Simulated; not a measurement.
Entries from a set of simulations; values are calculated unless marked as measured.

## Is Zr2Mo in the C11b ordering a stable metal?

It takes space group I4/mmm (No. 139, tetragonal). The conventional cell has a = 3.399 Å, b = 3.399 Å, c = 10.527 Å, α = 90.00°, β = 90.00°, γ = 90.00°. Nearest to Mo lie 8 Zr at 2.87 Å. Zr has 4 Mo at 2.87 Å and 5 Zr at 3.14 to 3.21 Å nearest. Farther neighbours are not listed.

```yaml
method: DFT PBE, scalar-relativistic, plane waves, PAW
program: unnamed code
settings_of_one_run: cutoff 420 eV, 8×8×8 k-mesh, Methfessel-Paxton occupations, smearing width 0.2 eV, 2×2×2 q-mesh
cost: 6 runs, 2.1 min in all on 4 threads of Arm Neoverse V2, shared host (the runs of this entry)
notes: The structure was built from a prototype and need not be the compound’s stable phase. The program’s warnings: phonon interpolation lacks quadrupole term and vibrations at or below zero. The structure is a hand-built model.
phonon_run_of_the_rows_without_a_label_of_their_own: PBE, q 2×2×2, k 8×8×8
softest_mode_on_the_q_mesh: -60.9 cm⁻¹ at q = (0.5, 0, 0)
highest_frequency_solved_or_plainly_interpolated: 200 cm⁻¹
```

The lattice is dynamically unstable at this level: a mode at q = (0.5, 0, 0) is imaginary, 60.9i cm⁻¹, so no harmonic coupling constant or resistivity is defined for this structure. These meshes are coarse, and single modes of a metal can move by tens of cm⁻¹ with the k mesh. The structure was built by hand as an ordered model, and its stability against other phases was not tested.

[Logs are printed without paths, hosts, clocks, repeated set-up lines and the standing remarks that a program may print on its own settings, such as how far it seeks lower states.]

[Hosts, paths, dates, database ids (printed as entryN), source tags and the programs' standing remarks are cut or masked in the printed files.]
